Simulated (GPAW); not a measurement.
```
STM contrast on Mg/W(100)
1.0
     3.16000    0.00000    0.00000
     0.00000    3.16000    0.00000
     0.00000    0.00000   24.58476
W Mg
5 1
Direct
  0.00000 0.00000 0.32540
  0.50000 0.50000 0.38967
  0.00000 0.00000 0.45394
  0.50000 0.50000 0.51947
  0.00000 0.00000 0.58109
  0.50000 0.50000 0.65471
# method: GPAW, PAW setups; slab in vacuum (and 1 further level or step)
# program: GPAW 26.7.0
# settings of one run: mode pw, cutoff 400 eV, PBE, k mesh (10, 10), fermi-dirac smearing, smearing width 0.1 eV, nbands 200, dipole on, probe 5.8 Å, height 3.5 Å, STM (-1.5, 2) V
# cost: 2 runs, 45 min in all on 1 thread of Arm Neoverse V2, shared host (the runs of this entry)
# notes: The images are of Tersoff-Hamann type: an s-wave tip, no tip-sample forces, heights closer than in a microscope. The in-plane lattice was kept as typed, which isn’t the functional’s own and leaves some strain; spin-orbit coupling and temperature are left out.
# work function, upper and lower face: 3.013 and 4.245 eV
# dipole along the normal: 0.0681 e Å
# corrugation at -1.5 V: 0.0561 Å
# corrugation at 2 V: 0.152 Å
```

[Logs are printed without paths, hosts, clocks, repeated set-up lines and the standing remarks that a program may print on its own settings, such as how far it seeks lower states.]

[Hosts, paths, dates, database ids (printed as entryN), source tags and the programs' standing remarks are cut or masked in the printed files.]
